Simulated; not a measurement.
## BeZn2P2 (built on the sites of a database entry of CaZn2P2): phonon inputs changed

Which inputs matter for the phonons of BeZn2P2 (built on the sites of a database entry of CaZn2P2), and which break the run?

Program: an electronic-structure code. Level of theory: DFT PBEsol, scalar-relativistic, plane waves, PAW. Results are calculated unless marked as measured.

The structure was built from a prototype and need not be the compound's stable phase.

## (1) The structure

Symmetry: P-3m1, No. 164, trigonal system. The conventional cell has a = 3.732 Å, b = 3.732 Å, c = 6.089 Å, α = 90.00°, β = 90.00°, γ = 120.00°. Nearest to Be lie 6 P at 2.50 Å. Zn has 4 P at 2.39 to 2.54 Å and 3 Zn at 2.63 Å nearest. Nearest to P lie 4 Zn at 2.39 to 2.54 Å and 3 Be at 2.50 Å. Farther neighbours are not listed.

## (2) Zone-centre response

The cell comes from relaxations at this level that are not shown. The zone centre comes first: it holds the modes that light can see, as far as symmetry allows. No field response is asked, since the mesh shows no gap.

input.yaml

```yaml
crystal:
  lattice:
    - [3.731617109, -3.0516e-06, 0.0]
    - [-1.8658059118, 3.2316767394, 0.0]
    - [0.0, 0.0, 6.088534036]
  atoms:
    - { symbol: Be, position: [0.0, 0.0, 0.0] }
    - { symbol: Zn, position: [0.3333333333, 0.6666666667, 0.6240103121] }
    - { symbol: Zn, position: [0.6666666667, 0.3333333333, 0.3759896879] }
    - { symbol: P, position: [0.3333333333, 0.6666666667, 0.2069338201] }
    - { symbol: P, position: [0.6666666667, 0.3333333333, 0.7930661799] }
kpoints:
  mp_grid: { grid: [12, 12, 6] }
hamiltonian:
  xc: pbesol
scf:
  occupations: { method: methfessel_paxton, width: 0.2 }
output:
  eigenvalues: true
phonons:
  method: dfpt
```

The run is started by

```console
$ dft run input.yaml --threads 8 --pin off --max-ram 14336MiB --backend cpu --events-out ev --progress --plain --runs-dir out
```

Numbers of over 12 decimals in the logs are rounded to 6 here.

The program printed:

```text
Engine: dft, x86_64-unknown-linux-gnu
Pseudopotentials: kind: paw
Pseudopotential: Be, paw, valence charge 2, recommended cutoff 420 eV (normal), Be.paw
Pseudopotential: Zn, paw, valence charge 12, recommended cutoff 420 eV (normal), Zn.paw
Pseudopotential: P, paw, valence charge 5, recommended cutoff 420 eV (normal), P.paw
Functional definition: PBEsol
  exchange = pbesol_x
  correlation = pbesol_c
Crystal: 5 atoms, lattice volume = 73.424 Å³
Basis set: ecut = 420 eV, 1437 PW (Γ), exchange–correlation on 50×50×90 points (8 copies of the dense FFT grid, shifted against one another)
Bands: 23, of which v1, the nominal top of the filled ones, is band 18 counted from 1 (17 counted from 0)
Symmetry: 12 space group operations
k-points: 242 of 864 (irreducible under 2 space group operations, time reversal used)
Non-local potential: Be, projectors of the file, l = 0: 2, l = 1: 2, l = 2: 1
Non-local potential: Zn, projectors of the file, l = 0: 2, l = 1: 2, l = 2: 3, l = 3: 1
Non-local potential: P, projectors of the file, l = 0: 2, l = 1: 2, l = 2: 2
PAW form: soft (Blöchl's): semilocal exchange-correlation on the pseudo side does not see the compensation charge
PAW frozen core: Be, regenerated for the run's functional, and the local potential with it (the file was generated under x = pbe(κ = 0.804, μ = 0.219515), c = pbe(β = 0.066725))
PAW frozen core: Zn, regenerated for the run's functional, and the local potential with it (the file was generated under x = pbe(κ = 0.804, μ = 0.219515), c = pbe(β = 0.066725))
PAW frozen core: P, regenerated for the run's functional, and the local potential with it (the file was generated under x = pbe(κ = 0.804, μ = 0.219515), c = pbe(β = 0.066725))
PAW one-centre angular grid: Be, 110 points (default); XC on 64 Gauss nodes
PAW one-centre angular grid: Zn, 590 points (default); XC on 64 Gauss nodes
PAW one-centre angular grid: P, 110 points (default); XC on 64 Gauss nodes
Initial density: superposition of atomic densities (neutral atoms: chi_scale 0, normalization atom), corrected by the library's trained network
Initial wavefunctions: pseudopotential atomic-orbital guess
Functional: x = pbesol(κ = 0.804, μ = 0.123457), c = pbesol(β = 0.046)
SCF iter   1: F=—  HF=-8132.092531 eV  |F-HF|=—  |Δ(HF+E_count)|=         —  Δρ=4.07e-3  dr2=1.05e-2  ethr=1.77e-3  ⟨swp⟩=6.2  Hψ=30013  notcnv=0
preconditioner: auto → Kerker (q_TF=auto, 2.423 Å⁻¹)  [metal: Δε(μ)=0.069 eV  Ē_g=9.683 eV  σ=0.200 eV  W_gap=0.28  n_scr=22 (ndim 8)  ℏωp=26.0 eV  f_vac=0.000  D(μ)=0.67/eV (n_scr^D=2)]
SCF iter   2: F=—  HF=-8132.090365 eV  |F-HF|=—  |Δ(HF+E_count)|=   2.17e-3  S|Δr|=    0.00e0  Δρ=1.75e-3  dr2=3.30e-3  ethr=2.92e-5  ⟨swp⟩=2.0  Hψ=10749  notcnv=0  defer=1
SCF iter   3: F=—  HF=-8132.089722 eV  |F-HF|=—  |Δ(HF+E_count)|=   6.43e-4  S|Δr|=    0.00e0  Δρ=1.25e-3  dr2=1.29e-3  ethr=9.16e-6  ⟨swp⟩=2.4  Hψ=9580  notcnv=0  defer=1
SCF iter   4: F=—  HF=-8132.089417 eV  |F-HF|=—  |Δ(HF+E_count)|=   3.04e-4  S|Δr|=    0.00e0  Δρ=3.33e-4  dr2=7.99e-5  ethr=3.57e-6  ⟨swp⟩=2.3  Hψ=9329  notcnv=0  defer=1
SCF iter   5: F=—  HF=-8132.089415 eV  |F-HF|=—  |Δ(HF+E_count)|=   2.76e-6  S|Δr|=    0.00e0  Δρ=1.18e-4  dr2=1.56e-5  ethr=2.22e-7  ⟨swp⟩=2.8  Hψ=10067  notcnv=0  defer=1
SCF iter   6: F=—  HF=-8132.089416 eV  |F-HF|=—  |Δ(HF+E_count)|=   8.40e-7  S|Δr|=    0.00e0  Δρ=2.82e-5  dr2=9.22e-7  ethr=4.33e-8  ⟨swp⟩=2.4  Hψ=9917  notcnv=0  defer=1
SCF iter   7: F=—  HF=-8132.089416 eV  |F-HF|=—  |Δ(HF+E_count)|=   3.82e-7  S|Δr|=    0.00e0  Δρ=1.30e-5  dr2=1.97e-7  ethr=2.56e-9  ⟨swp⟩=2.3  Hψ=9682  notcnv=0  defer=1
SCF iter   8: F=—  HF=-8132.089416 eV  |F-HF|=—  |Δ(HF+E_count)|=   1.06e-9  S|Δr|=    0.00e0  Δρ=3.87e-6  dr2=9.26e-9  ethr=5.47e-10  ⟨swp⟩=2.4  Hψ=9539  notcnv=0  defer=1
SCF iter   9: F=—  HF=-8132.089416 eV  |F-HF|=—  |Δ(HF+E_count)|=   2.94e-9  S|Δr|=    0.00e0  Δρ=1.58e-6  dr2=2.39e-9  ethr=2.57e-11  ⟨swp⟩=2.1  Hψ=9520  notcnv=0  defer=1
SCF iter  10: F=—  HF=-8132.089416 eV  |F-HF|=—  |Δ(HF+E_count)|=  4.56e-10  S|Δr|=    0.00e0  Δρ=1.73e-7  dr2=4.99e-11  ethr=6.63e-12  ⟨swp⟩=2.1  Hψ=8854  notcnv=0  defer=1
SCF iter  11: F=-8132.089416 eV  HF=-8132.089416 eV  |F-HF|=9.09e-13  |Δ(HF+E_count)|=  1.82e-12  S|Δr|=    0.00e0  Δρ=4.21e-8  dr2=1.42e-12  ethr=1.00e-12  ⟨swp⟩=9.2  Hψ=30279  notcnv=0
SCF 1 converged in 11 iterations: F = -8132.089416 eV  dr2 = 1.42e-12
  greatest PAW one-centre occupation: 0.982 electrons in one spin orbital (limit 2), on the Zn atom at site 2 (counted from 0), in its partial waves of l = 2
DFPT response loops at Γ: preconditioner auto → Kerker (q_TF=auto, 2.423 Å⁻¹) (partly filled bands, converged f_vac=0.000); β = 1.00, the filter's whole step (`scf.mixing.beta` (0.50) is not read by the response loops under this deck's `scf.mixing.preconditioner`; to damp them name `kerker` or `kerker_dos`, under which they read `scf.mixing.beta`, and type it under 1.00, their step now; both keys bind the ground state too); Broyden in place of MSR1
SCF converged after 11 iterations
Stability not checked: this state was not tested for a lower state beside it, because cold or Methfessel-Paxton smearing, or corrected tetrahedra, fill the levels in a way that the test cannot read (fill_not_monotonic; see scf.lower_state_search)
Free energy (F): -8132.089416 eV
Harris-Foulkes:  -8132.089416 eV  (|F-HF|=9.09e-13)
Internal energy: -8132.089877 eV  (E = F + TS)
E sigma→0 (E₀):  -8132.089531 eV
Entropy (-TS):   0.000461 eV (0.092 meV/atom)
Fermi energy:    9.385720 eV
--- Per-component energies (eV) ---
  E_band       = 96.751912
  E_kinetic    = 422.710760
  E_local      = -4113.881134  (includes V_loc(G=0)·N_el)
  E_nonlocal   = 1297.844715
  E_hartree    = 1769.744730
  E_xc         = -414.791818
  E_vxc        = -249.628203  (∫ρ·V_xc dr)
  E_paw        = -4741.839695  (= ΣΔE_a)
  E_vpaw       = -799.782873  (= ΣTr[D̂ρ^β])
  E_aug_tail   = -0.000731  (compensation charges beyond the density's cutoff)
  E_ewald      = -2353.573137
  E_core_change = 1.696433  (= ΣΔE_core)
  E_smearing   = 0.000461  (= −TS)
  E_closure    = -0.000000  (closes the sum)
  Σ components = -8132.089416   (vs F -8132.089416, Δ=0.00e0)
--- Band table (eV; the first three rows and the last of 242) ---
  k-point 0: bands = [... 14 lower, 8.4613, 9.1099, 9.1099, 9.5089, 11.1731, 11.2268, 12.5741, 12.5741, ... 1 higher]
  k-point 1: bands = [... 14 lower, 8.5202, 8.5840, 9.1070, 9.1070, 11.1424, 11.9942, 12.2210, 12.2210, ... 1 higher]
  k-point 2: bands = [... 14 lower, 8.6611, 8.6611, 9.0875, 9.0875, 11.2873, 11.7065, 11.7065, 12.3300, ... 1 higher]
  k-point 241: bands = [... 14 lower, 5.0462, 5.3394, 7.4562, 7.6400, 11.0272, 11.3611, 12.5530, 13.1581, ... 1 higher]
--- Phonons (Γ-DFPT): 6 representative perturbations + reference, on 242 of 864 k-points (Σ response iterations 22) ---
  k mesh reduced under 2 symmetry operations, with k and −k counted as one. Each operation leaves every solved perturbation unchanged. A smaller set is not used because it would not reduce the number of displacements times k-points to solve
  ASR residual: 1.053e-4 → 0.000e0 eV/Å²; symmetrization residual: 1.633e-4 eV/Å²
  ASR residual per site (eV/Å²): 1.05e-4 9.95e-6 9.95e-6 1.70e-5 1.70e-5
  Γ frequencies (cm⁻¹): -153.88 -153.88 0.00 0.00 0.00 92.89 92.89 106.98 162.90 220.71 220.71 225.79 225.79 285.65 294.72
  non-analytic LO–TO correction: not included (Born effective charges unavailable; polar crystals: no LO–TO splitting at Γ)
```

Elapsed: 32 s, on 8 threads of Intel Xeon Platinum 8488C (Sapphire Rapids), shared host; peak memory 1.8 GiB; 3.5 min of CPU time.

Numbers from this step:

```
volume per atom                                         : 14.68 Å³
gap on the k-mesh                                       : 0 eV
sum-rule residual before enforcement                    : 1.05e-4 eV/Å²
point group                                             : -3m
highest optical mode at the zone centre (no LO-TO term) : 294.7 cm⁻¹
lowest optical zone-centre mode                         : -153.9 cm⁻¹
```

Patterns of degenerate modes are one choice out of their space. Modes at Γ, with each element's share of the kinetic energy (negative means imaginary):

| mode | frequency (cm⁻¹) | symmetry | Be % | Zn % | P % |
| --- | --- | --- | --- | --- | --- |
| 1 | -153.9 | Eu | 89 | 0 | 11 |
| 2 | -153.9 | Eu | 89 | 0 | 11 |
| 3 | 0.0 | acoustic | 4 | 65 | 31 |
| 4 | 0.0 | acoustic | 4 | 65 | 31 |
| 5 | 0.0 | acoustic | 4 | 65 | 31 |
| 6 | 92.9 | Eg | 0 | 47 | 53 |
| 7 | 92.9 | Eg | 0 | 47 | 53 |
| 8 | 107.0 | A2u | 35 | 12 | 53 |
| 9 | 162.9 | A1g | 0 | 100 | 0 |
| 10 | 220.7 | Eg | 0 | 53 | 47 |
| 11 | 220.7 | Eg | 0 | 53 | 47 |
| 12 | 225.8 | Eu | 6 | 35 | 59 |
| 13 | 225.8 | Eu | 6 | 35 | 59 |
| 14 | 285.6 | A1g | 0 | 0 | 100 |
| 15 | 294.7 | A2u | 60 | 23 | 16 |

Displacements in mode 1 (-153.9 cm⁻¹), the largest set to 1:
```
Be1  0.06  1.00  0.00
Zn2  0.00 -0.01  0.00
Zn3  0.00 -0.01  0.00
P4  -0.01 -0.13  0.00
P5  -0.01 -0.13  0.00
```

Displacements in mode 6 (92.9 cm⁻¹), the largest set to 1:
```
Be1  0.00  0.00  0.00
Zn2 -0.25 -0.64  0.00
Zn3  0.25  0.64  0.00
P4   0.39  1.00  0.00
P5  -0.39 -1.00  0.00
```

Before it was imposed, the acoustic sum rule was missed by 1.1e-4 eV/Å². Small misses are needed for a sound result but don't prove that mesh and cutoff are converged. The lowest optical mode is imaginary, 153.9i cm⁻¹, so the energy falls along it.

## (3) The dispersion

Stability and thermal properties need the whole zone. Linear response on a 3×3×2 q mesh gives force constants as far as a supercell of that size would.

input.yaml: that of step 2 with these lines changed.

```diff
@@ -21 +21,9 @@
   method: dfpt
+  qmesh: [3, 3, 2]
+  temperatures: { t_max: 1000, t_step: 50 }
+  qpath:
+    path:
+      - [[0.0, 0.0, 0.0], [0.5, 0.0, 0.0], [0.33333333, 0.33333333, 0.0], [0.0, 0.0, 0.0], [0.0, 0.0, 0.5], [0.5, 0.0, 0.5], [0.33333333, 0.33333333, 0.5], [0.0, 0.0, 0.5]]
+      - [[0.5, 0.0, 0.5], [0.5, 0.0, 0.0]]
+      - [[0.33333333, 0.33333333, 0.5], [0.33333333, 0.33333333, 0.0]]
+    npoints: 10
```

The program printed:

```text
Warning: phonons: the dynamical matrix that this run interpolates holds no multipole term above the dipole-dipole one, and a site of this crystal is no centre of inversion, so its interpolated transverse optical and acoustic branches and sound speeds can stay off near Gamma, and the density of states and the thermodynamics with them. What a run solves at a wave vector of phonons.qpoints, Gamma apart, where the deck admits one, is free of this, and under fd what a larger phonons.supercell samples
[...]
Crystal: 5 atoms, lattice volume = 73.424 Å³
Basis set: ecut = 420 eV, 1437 PW (Γ), exchange–correlation on 50×50×90 points (8 copies of the dense FFT grid, shifted against one another)
Bands: 23, of which v1, the nominal top of the filled ones, is band 18 counted from 1 (17 counted from 0)
Symmetry: 12 space group operations
k-points: 100 of 864
[...]
SCF iter   1: F=—  HF=-8132.092537 eV  |F-HF|=—  |Δ(HF+E_count)|=         —  Δρ=4.07e-3  dr2=1.05e-2  ethr=1.77e-3  ⟨swp⟩=6.2  Hψ=12386  notcnv=0
[...]
SCF iter  11: F=-8132.089416 eV  HF=-8132.089416 eV  |F-HF|=1.82e-12  |Δ(HF+E_count)|=  1.82e-12  S|Δr|=    0.00e0  Δρ=4.17e-8  dr2=1.39e-12  ethr=1.00e-12  ⟨swp⟩=9.3  Hψ=12529  notcnv=0
SCF 1 converged in 11 iterations: F = -8132.089416 eV  dr2 = 1.39e-12
[...]
iter 1 solved again at ethr=1.01e-6 eV; its pass at ethr=3.10e-3 eV (dr2=3.64e-4 eV) is discarded
SCF iter   1: F=—  HF=-8132.089416 eV  |F-HF|=—  |Δ(HF+E_count)|=         —  Δρ=1.34e-6  dr2=1.45e-9  ethr=1.01e-6  ⟨swp⟩=2.9  Hψ=17981  notcnv=0
eigensolver tolerance schedule: the retry pair's looser diagonalisation over-reported the residual by 250622.81 of it (diagonalisation noise at an unbounded share of the residual, at the tolerance the schedule requests for it); recorded, not acted on — ethr = c·dr2/N_el stays at c = 1.0e-1
[...]
SCF iter   2: F=—  HF=-8132.089416 eV  |F-HF|=—  |Δ(HF+E_count)|=   5.83e-7  S|Δr|=    0.00e0  Δρ=5.98e-7  dr2=2.59e-10  ethr=4.04e-12  ⟨swp⟩=3.8  Hψ=6268  notcnv=0
[...]
SCF iter   7: F=-8132.089416 eV  HF=-8132.089416 eV  |F-HF|=2.73e-12  |Δ(HF+E_count)|=  3.64e-12  S|Δr|=    0.00e0  Δρ=1.03e-7  dr2=9.41e-12  ethr=1.00e-12  ⟨swp⟩=4.3  Hψ=5917  notcnv=0
SCF 2 converged in 7 iterations: F = -8132.089416 eV  dr2 = 9.41e-12
phonons: the bands overlap, so this run is a metal and interpolates without the dipole-dipole term. If the crystal is really an insulator or semiconductor, its LO-TO splitting is missing
NSCF: frozen V_eff on 100 k-points
[...]
DFPT response loops at q = (0, 0, 0) (fractional): preconditioner auto → Kerker (q_TF=auto, 2.423 Å⁻¹) (partly filled bands, converged f_vac=0.000); β = 1.00, the filter's whole step (`scf.mixing.beta` (0.50) is not read by the response loops under this deck's `scf.mixing.preconditioner`; to damp them name `kerker` or `kerker_dos`, under which they read `scf.mixing.beta`, and type it under 1.00, their step now; both keys bind the ground state too); Broyden in place of MSR1
[...]
SCF converged after 11 iterations
[...]
Free energy (F): -8132.089416 eV
[...]
Internal energy: -8132.089877 eV  (E = F + TS)
E sigma→0 (E₀):  -8132.089531 eV
Entropy (-TS):   0.000461 eV (0.092 meV/atom)
Fermi energy:    9.385720 eV
[...]
--- Band table (eV; the first three rows and the last of 100) ---
  k-point 0: bands = [... 14 lower, 8.4613, 9.1099, 9.1099, 9.5089, 11.1731, 11.2268, 12.5741, 12.5741, ... 1 higher]
  k-point 1: bands = [... 14 lower, 8.5202, 8.5840, 9.1070, 9.1070, 11.1424, 11.9942, 12.2210, 12.2210, ... 1 higher]
  k-point 2: bands = [... 14 lower, 8.6611, 8.6611, 9.0875, 9.0875, 11.2873, 11.7065, 11.7065, 12.3300, ... 1 higher]
  k-point 99: bands = [... 14 lower, 4.3955, 4.4395, 8.0183, 8.0183, 10.8648, 10.8648, 11.9889, 12.6683, ... 1 higher]
--- Phonons (Γ-DFPT): 6 representative perturbations + reference (Σ response iterations 22) ---
  ASR residual: 1.072e-4 → 0.000e0 eV/Å²; symmetrization residual: 7.310e-6 eV/Å²
  ASR residual per site (eV/Å²): 1.07e-4 1.01e-5 1.01e-5 1.10e-5 1.10e-5
[...]
--- Phonons (arbitrary-q DFPT): 6 irreducible q on the 3×3×2 mesh ---
  q = [0.0000, 0.0000, 0.0000] (star 1, of the zone-centre solve; hermiticity 1.26e-6, symmetrization 6.29e-7): -153.88 -153.88 -0.00 -0.00 0.00 92.89 92.89 106.98 162.90 220.71 220.71 225.79 225.79 285.65 294.72
  q = [0.0000, 0.0000, -0.5000] (star 1, 6 solved perturbations in 1608 linear systems a pass and spin channel, the states on 436 of 864 k-point pairs; hermiticity 2.93e-7, symmetrization 8.68e-7): -107.23 -107.23 -48.74 -48.74 118.41 118.41 126.71 156.70 189.70 189.70 231.01 243.63 243.63 288.61 311.27
[...]
sum rule: each row above includes the acoustic sum rule's correction from the zone centre's row sums; it moved no ω² by more than (1.80 cm⁻¹)²
  mesh force constants: q→R imaginary residual 1.80e-16; ASR residual 1.072e-4 → 0.000e0 eV/Å²; symmetrization residual 4.441e-15 eV/Å²
  interpolated dispersion: 93 rows × 15 modes
  density of states and harmonic sums: on the 21×21×10 q-mesh, interpolated from the force constants of a 3×3×2 supercell (no non-analytic term)
  largest difference from the sums on the solved wave vectors: F 1.28e-1 eV, S 1.70e-4 and C_V 4.15e-5 eV/K
  zero-point energy: 0.144249 eV/cell   skipped modes (ω ≤ 0): 1101, of them read as no rigid motion or as one in doubt: 1098 (2.465e0 modes/cell left out, lowest -153.99 cm⁻¹)   left out of the sums: 1.64e-1 of the cell's modes: C_V's classical limit lies that fraction below 3 k_B per atom; for a crystal, a wire or a layer, F and S can be off by more, and a phonons.interpolated_qmesh denser along its periods is the remedy for the sampling
```

The job ended after 6.6 min (8 threads; peak memory 3.7 GiB).

This step gave:

- sum-rule residual before enforcement: 1.07e-4 eV/Å²
- lowest frequency on the path: -154.8 cm⁻¹
- highest frequency on the path or at a solved wavevector: 335.2 cm⁻¹
- lowest mode on the q mesh (acoustic modes at Γ apart): -153.9 cm⁻¹

Frequencies (cm⁻¹) solved at each irreducible wavevector; negative means imaginary. Frequencies by wavevector, by row:

| q in reciprocal lattice units | star | mode 1 | mode 2 | mode 3 | mode 4 | mode 13 | mode 14 | mode 15 |
| --- | --- | --- | --- | --- | --- | --- | --- | --- |
| 0 0 0 | 1 | -153.9 | -153.9 | 0 | 0 | 225.8 | 285.6 | 294.7 |
| 0 0 -0.5 | 1 | -107.2 | -107.2 | -48.7 | -48.7 | 243.6 | 288.6 | 311.3 |
| 0 0.3333 0 | 6 | -138.1 | -84 | -38.7 | 72.8 | 266.7 | 289.7 | 317.8 |
| 0 0.3333 -0.5 | 6 | -118.6 | -106.2 | -58.5 | 65.4 | 285.5 | 291.2 | 310.2 |
| 0.3333 0.3333 0 | 2 | -150.2 | -75 | -75 | 79.2 | 288.8 | 288.8 | 310.6 |
| 0.3333 0.3333 -0.5 | 2 | -106.3 | 61.1 | 61.1 | 86.6 | 292.1 | 293 | 293 |

Symmetry leaves 6 wavevectors to solve. The lowest mode among them, the acoustic zeros apart, lies at Γ and is imaginary, 153.9i cm⁻¹, so the energy falls along it.

## (4) Test: finite displacements in a 5×5×5 supercell

The change under test: finite displacements in a 5×5×5 supercell. Against the base run the input also has a cap on SCF iterations.

input.yaml: that of step 3 with these lines changed.

```diff
@@ -17,2 +17,3 @@
   occupations: { method: methfessel_paxton, width: 0.2 }
+  max_iter: 90
 output:
@@ -20,4 +21,4 @@
 phonons:
-  method: dfpt
-  qmesh: [3, 3, 2]
+  method: fd
+  supercell: [5, 5, 5]
   temperatures: { t_max: 1000, t_step: 50 }
```

The program printed:

```text
Error: 3 input errors — fix all and re-run
  1. invalid value for `phonons.supercell`: axis 0: the count 5 must divide kpoints.mp_grid.grid dimension 12 — the displaced supercells solve the k-mesh folded onto them, whose points must be the deck's own; the next dimension that the batch's repeats divide is 15
  2. invalid value for `phonons.supercell`: axis 1: the count 5 must divide kpoints.mp_grid.grid dimension 12 — the displaced supercells solve the k-mesh folded onto them, whose points must be the deck's own; the next dimension that the batch's repeats divide is 15
  3. invalid value for `phonons.supercell`: axis 2: the count 5 must divide kpoints.mp_grid.grid dimension 6 — the displaced supercells solve the k-mesh folded onto them, whose points must be the deck's own; the next dimension that the batch's repeats divide is 10
```

It took 0.03 s on 8 threads; peak memory 0.04 GiB.

The program refused the input before any cycle.

The program's message: “Error: 3 input errors — fix all and re-run
  1. invalid value for `phonons.supercell`: axis 0: the count 5 must divide kpoints.mp_grid.grid dimension 12 — the displaced supercells solve the k-mesh fol …”

The fault put into the input: a supercell that doesn't divide the k mesh.

(Part 1 of 2 ends here.)

[Logs are printed without paths, hosts, clocks, repeated set-up lines and the standing remarks that a program may print on its own settings, such as how far it seeks lower states.]

[Hosts, paths, dates, database ids (printed as entryN), source tags and the programs' standing remarks are cut or masked in the printed files.]
